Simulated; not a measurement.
# 2H-MoS2 bilayer, 2H (AA'): dipole of the cell against applied field, fitted and tested on a withheld row

System: 2H-MoS2 bilayer, 2H (AA'), 4 S and 2 Mo in the cell. Cell as run: a = 3.152, b = 3.152, c = 27.195 Å, angles 90.0, 90.0, 120.0°, 6 atoms. From the study “2H-MoS2 bilayer (2H stacking) in a perpendicular field”.

Method: plane-wave DFT, PBE-D3(BJ), built-in PAW (set soft_1); response to a field along the normal, atoms held; PAW set soft_1. The program's warnings: xc potential rough in thin density. Semilocal functionals give gaps that are too small, and excitons are not included. The field series itself is without spin-orbit coupling.

Results; the value marked ? is withheld:

| applied field (V/Å) | dipole of the cell (e·Å) |
| --- | --- |
| -0.25 | -0.1226 |
| -0.03 | -0.0147 |
| 0 | 0.0000 |
| 0.03 | 0.0147 |
| 0.15 | ? |
| 0.25 | 0.1227 |

Choose a law, fit it, and give the withheld dipole of the cell (applied field = 0.15 V/Å).

**Law.** In a weak field the induced dipole is proportional to the field, so the points should lie on a straight line whose intercept is the permanent dipole. In symbols, p = c0 + c1 F, with dipole of the cell in e·Å.

**Fit.** Least squares on 5 rows: the means are 0 for F and 2.0000e-5 for the value; the sums about the means are Sxx = 0.1268 and Sxy = 0.062207. So c1 = Sxy/Sxx = 0.490591 and c0 = 2.0000e-5 − c1 × 0 = 2.0000e-5.

| applied field (V/Å) | computed | fit | computed − fit |
| --- | --- | --- | --- |
| -0.25 | -0.1226 | -0.12263 | 0.00003 |
| -0.03 | -0.0147 | -0.01470 | 0.00000 |
| 0 | 0.0000 | 0.00002 | -0.00002 |
| 0.03 | 0.0147 | 0.01474 | -0.00004 |
| 0.25 | 0.1227 | 0.12267 | 0.00003 |

The slope, 0.491 e Å²/V, is the response of the cell; times 14.40 eV Å it is a polarisability volume α of 7.06 Å³. Over the cell's area of 8.603 Å², 4πα/A = 10.3 Å, which in a slab model is d (1 − 1/ε).

**Prediction.** At applied field = 0.15 V/Å the law predicts 0.07361 e·Å. The computed value is 0.0736 e·Å, within one unit of its last digit of the prediction. The row lies between fitted rows, so this is an interpolation. The miss is of the size of the rounding of the printed values.

Measured cost of this study's runs, whether or not they are used above (PBE-D3(BJ), MoS2, 6 atoms, k-mesh 18×18×1, cutoff 420 eV), all on 4 threads of Arm Neoverse V1, shared host:

| run | runs | wall time |
| --- | --- | --- |
| SCF, bands and DOS | 2 | 25 to 26 s each |
| SCF and bands | 4 | 15 to 16 s each |

[Hosts, paths, dates, database ids (printed as entryN), source tags and the programs' standing remarks are cut or masked in the printed files.]

[Maps of the electrostatic potential energy from the program leave out the sawtooth potential of an applied field or a dipole correction, so their vacuum need not be flat; planar profiles and work functions include it.]
